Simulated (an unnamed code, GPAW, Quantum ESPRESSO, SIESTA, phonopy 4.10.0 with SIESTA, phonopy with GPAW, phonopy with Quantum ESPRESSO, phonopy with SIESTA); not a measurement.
# BeTl (Pm-3m): frozen phonons in the unit cell, part 3 of 3

Aim: the zone-centre modes of BeTl (Pm-3m) from the forces on displaced atoms, in more than one program.

Quantum ESPRESSO 7.5; DFT LDA, scalar-relativistic, plane waves, JTH PAW pseudopotentials (first level; the others are named where they enter).

So far, highest optical zone-centre mode (no LO-TO term) (cm⁻¹): step 5 (from forces to phonons, Quantum ESPRESSO LDA (own cell)) 168; step 8 (from forces to phonons, GPAW LDA (own cell)) 166; step 12 (force constants by phonopy, SIESTA LDA SZP (own cell)) 216.

The structure was built from a prototype and need not be the compound's stable phase.

## 15. Displaced cells, SIESTA LDA TZP (own cell)

Level of this step: DFT LDA, numerical atomic orbitals (TZP), PseudoDojo norm-conserving pseudopotentials converted to PSML (SIESTA).

Input file forces.py:

```python
import os
import numpy as np
from ase.io import read, write
from ase.units import Rydberg
from ase.calculators.siesta import Siesta
from ase.calculators.siesta.parameters import Species
from glob import glob

def calculator(label):
    return Siesta(label='siesta', directory=label, command='mpirun -n 4 siesta < PREFIX.fdf > PREFIX.out', xc='PW92', basis_set='TZP',
                  energy_shift=0.02 * Rydberg, mesh_cutoff=800 * Rydberg, spin='non-polarized', pseudo_path=os.path.abspath('pseudo'), symlink_pseudos=True,
                  species=[Species(symbol=e, basis_set='TZP', pseudopotential=e + '.psml') for e in ['Be', 'Tl']],
                  fdf_arguments={'kgrid.MonkhorstPack': ['12 0 0 0.0', '0 12 0 0.0', '0 0 12 0.0'], 'SCF.DM.Tolerance': 1e-6, 'MaxSCFIterations': 200, 'SCF.MustConverge': True,
                                 'ElectronicTemperature': '0.1 eV', 'SCF.Mixer.Weight': 0.2, 'SCF.Mixer.History': 8, 'Diag.ParallelOverK': True, 'PAO.Polarization.NonPerturbative': True,
                                 'Grid.CellSampling': ['0.5 0.5 0.0', '0.5 0.0 0.5', '0.0 0.5 0.5']})

forces = []
for name in sorted(glob('POSCAR-*')):
    atoms = read(name, format='vasp')
    atoms.calc = calculator(name.replace('POSCAR', 'disp'))
    forces.append(atoms.get_forces())
    print(name, 'energy', round(atoms.get_potential_energy(), 6), 'eV  largest force', round(float(abs(forces[-1]).max()), 5), 'eV/A', flush=True)
np.save('forces.npy', np.array(forces))
```

Input file POSCAR:

```
Be Tl
 1.0000000000000000
     3.2276084999999983    0.0000000000000000    0.0000000000000000
     0.0000000000000000    3.2276084999999983    0.0000000000000000
     0.0000000000000000    0.0000000000000000    3.2276084999999983
 Be  Tl 
   1   1
Direct
  0.0000000000000000  0.0000000000000000  0.0000000000000000
  0.4999999999999999  0.4999999999999999  0.4999999999999999
```

Input file displace.py:

```python
import phonopy
from phonopy.interface.calculator import read_crystal_structure, write_supercells_with_displacements

cell, info = read_crystal_structure('POSCAR', interface_mode='vasp')
ph = phonopy.Phonopy(cell, supercell_matrix=[1, 1, 1], primitive_matrix='P')
ph.generate_displacements(distance=0.02)
write_supercells_with_displacements('vasp', ph.supercell, ph.supercells_with_displacements)
ph.save('phonopy_disp.yaml')
print(len(ph.supercells_with_displacements), 'displaced supercells of', len(ph.supercell), 'atoms')
```

Launch:

```
python displace.py
python forces.py
```

The log of the run:

```text
POSCAR-001 energy -2023.671323 eV  largest force 0.01506 eV/A
POSCAR-002 energy -2023.671319 eV  largest force 0.01502 eV/A
```

Worked out from the results:

```yaml
net_force_left_over_by_displaced_cell: 2.00e-5, 1.30e-4 eV/Å
```

The largest force component is 0.015 eV/Å.

## 16. Force constants by phonopy, SIESTA LDA TZP (own cell)

Input file phonons.py:

```python
import numpy as np
import phonopy

ph = phonopy.load('phonopy_disp.yaml', produce_fc=False, is_nac=False)
f = np.load('forces.npy')
ph.forces = f - f.mean(axis=1, keepdims=True)
ph.produce_force_constants()
ph.symmetrize_force_constants()
ph.run_qpoints([[0, 0, 0]])
print('THz', np.round(ph.qpoints.frequencies[0], 3))
ph.set_irreps([0, 0, 0], degeneracy_tolerance=0.05)
ph.show_irreps()
```

Launch:

```
python phonons.py
```

The log of the run:

```text
THz [-0.    -0.    -0.     4.609  4.609  4.609]

-------------------------------
  Irreducible representations
-------------------------------
q-point: [0. 0. 0.]
Point group: m-3m
Point group at q-point: m-3m

Original rotation matrices:

     1         2         3         4         5         6
 --------  --------  --------  --------  --------  --------
  1  0  0  -1  0  0   0 -1  0   0  1  0  -1  0  0   1  0  0
  0  1  0   0 -1  0   1  0  0  -1  0  0   0 -1  0   0  1  0
  0  0  1   0  0 -1   0  0  1   0  0 -1   0  0  1   0  0 -1

     7         8         9        10        11        12
 --------  --------  --------  --------  --------  --------
[...]
13        14        15        16        17        18
 --------  --------  --------  --------  --------  --------
[...]
37        38        39        40        41        42
[...]
43        44        45        46        47        48
[...]
Transformation matrix:

 1.000  0.000  0.000
 0.000  1.000  0.000
 0.000  0.000  1.000

[...]
C4        S4       C4^2       sgh       C2        sgd
[...]
C4^2       sgh       C2        sgd       C3        S6
[...]
C2        sgd       C3        S6        C4        S4
[...]
C3        S6        C2        sgd       C3        S6
[...]
C4        S4        C3        S6        C4        S4
[...]
C3        S6        C2        sgd       C3        S6
 --------  --------  --------  --------  --------  --------
[...]
C2        sgd       C3        S6        C4        S4
 --------  --------  --------  --------  --------  --------
[...]
0  0 -1   0  0  1   0  0 -1   0  0  1   0  0 -1   0  0  1
  0 -1  0   0  1  0  -1  0  0   1  0  0   0  1  0   0 -1  0

Character table:

  1 (  -0.000): T1u
    ( 3,   0.0) ( 3, 180.0) ( 1,   0.0) ( 1, 180.0) ( 1, 180.0) ( 1,   0.0)
    ( 1,   0.0) ( 1, 180.0) ( 1, 180.0) ( 1,   0.0) ( 1, 180.0) ( 1,   0.0)
    ( 1, 180.0) ( 1,   0.0) ( 1, 180.0) ( 1,   0.0) ( 0,   0.0) ( 0,   0.0)
[...]
4 (   4.609): T1u
[...]
( 0,   0.0) ( 0,   0.0) ( 1, 180.0) ( 1,   0.0) ( 0,   0.0) ( 0,   0.0)
    ( 1, 180.0) ( 1,   0.0) ( 0,   0.0) ( 0,   0.0) ( 1,   0.0) ( 1, 180.0)
```

Worked out from the results:

```yaml
highest_optical_zone_centre_mode_no_lo_to_term: 153.7 cm⁻¹
lowest_optical_zone_centre_mode: 153.7 cm⁻¹
```

No LO-TO term; unit eigenvectors of the mass-weighted matrix. The modes at Γ (shares of kinetic energy by element, %):

| mode | frequency (cm⁻¹) | symmetry | Be % | Tl % |
| --- | --- | --- | --- | --- |
| 1 | 0.0 | T1u | 4 | 96 |
| 2 | 0.0 | T1u | 4 | 96 |
| 3 | 0.0 | T1u | 4 | 96 |
| 4 | 153.7 | T1u | 96 | 4 |
| 5 | 153.7 | T1u | 96 | 4 |
| 6 | 153.7 | T1u | 96 | 4 |

The highest optical mode goes from 168 cm⁻¹ in the first level to 154 cm⁻¹, in a cell 4.4 % smaller.

## 17. Side by side: Quantum ESPRESSO LDA JTH PAW 50 (own cell) and SIESTA LDA TZP (own cell)

The SIESTA run has an energy shift of 0.02 Ry.

Worked out from the results:

- root-mean-square difference: 14.12 cm⁻¹
- largest difference: 14.12 cm⁻¹

Optical modes, paired by symmetry label. Frequencies side by side, by row:

| q (reciprocal lattice) | mode | Quantum ESPRESSO LDA JTH PAW 50 (own cell) (cm⁻¹) | SIESTA LDA TZP (own cell) (cm⁻¹) |
| --- | --- | --- | --- |
| 0 0 0 | 4 | 167.8 | 153.7 |
| 0 0 0 | 5 | 167.8 | 153.7 |
| 0 0 0 | 6 | 167.8 | 153.7 |

The largest difference on the solved modes is 14.1 cm⁻¹, 8.4 % of the first level's highest frequency, on a mode that goes from 168 to 154 cm⁻¹. With one functional a miss of this size is no scatter between programs: it points to the atomic-orbital basis or the pseudopotentials of the second run.

## 18. All levels side by side

Results are set side by side.

Optical modes at the zone centre, no LO-TO term. Levels:

| level | volume (Å³/atom) | highest (cm⁻¹) | median (cm⁻¹) | lowest optical (cm⁻¹) | imaginary modes |
| --- | --- | --- | --- | --- | --- |
| Quantum ESPRESSO LDA JTH PAW 50 (own cell) | 17.59 | 167.8 | 167.8 | 167.8 | 0 |
| GPAW LDA 650 (own cell) | 17.52 | 166.2 | 166.2 | 166.2 | 0 |
| SIESTA LDA SZP (own cell) | 17.12 | 216 | 216 | 216 | 0 |
| SIESTA LDA TZP (own cell) | 16.81 | 153.7 | 153.7 | 153.7 | 0 |

The highest mode spans 153.7 to 216.0 cm⁻¹ over the rows.

## 19. Summary of results

```yaml
space_group_after_relaxation: Pm-3m
highest_and_lowest_optical_mode_quantum_espresso_lda_jth_paw_50_own_cell: 168 and 168 cm⁻¹
highest_and_lowest_optical_mode_gpaw_lda_650_own_cell: 166 and 166 cm⁻¹
highest_and_lowest_optical_mode_siesta_lda_szp_own_cell: 216 and 216 cm⁻¹
highest_and_lowest_optical_mode_siesta_lda_tzp_own_cell: 154 and 154 cm⁻¹
highest_optical_zone_centre_mode_no_lo_to_term_first_level: 167.8 cm⁻¹
```

What this shows: With Quantum ESPRESSO LDA the optical modes of BeTl at the zone centre lie at 168 cm⁻¹, so it is stable at Γ. Each in its own relaxed cell, GPAW LDA 650 misses Quantum ESPRESSO LDA JTH PAW 50 by 0.97 %, and SIESTA LDA SZP, the farthest, misses it by 29 % of its highest frequency (root mean square). Of the further levels GPAW LDA 650 (own cell) and SIESTA LDA TZP (own cell) stand closest, 7.4 % apart by the same measure. Where modes are paired by rank, a crossing of modes can hide larger changes than these shares show. No row of the table has an imaginary mode at the zone centre; other wavevectors were not solved. These are harmonic frequencies at zero temperature: anharmonic shifts and linewidths and thermal expansion are left out. Spin-orbit coupling is left out, which can matter for the heavy elements here. In a metal the frequencies hang on the k mesh and the smearing, most of all near Kohn anomalies. The runs are without spin polarisation, although the cell has an odd electron count or an open d or f shell, so a magnetic state was not tested. The unnamed code's run uses PAW files made for PBE under another functional. The structure is a hypothetical one, built on a prototype. The electrons are smeared by 0.1 eV in the forces, which acts like an electron temperature; in a metal or semimetal, modes can move by several per cent with it and with the k mesh.

[Host names and launcher messages were left out of these logs when they were recorded.]

[Logs are printed without paths, hosts, clocks, repeated set-up lines and the standing remarks that a program may print on its own settings, such as how far it seeks lower states.]

[Hosts, paths, dates, database ids (printed as entryN), source tags and the programs' standing remarks are cut or masked in the printed files.]
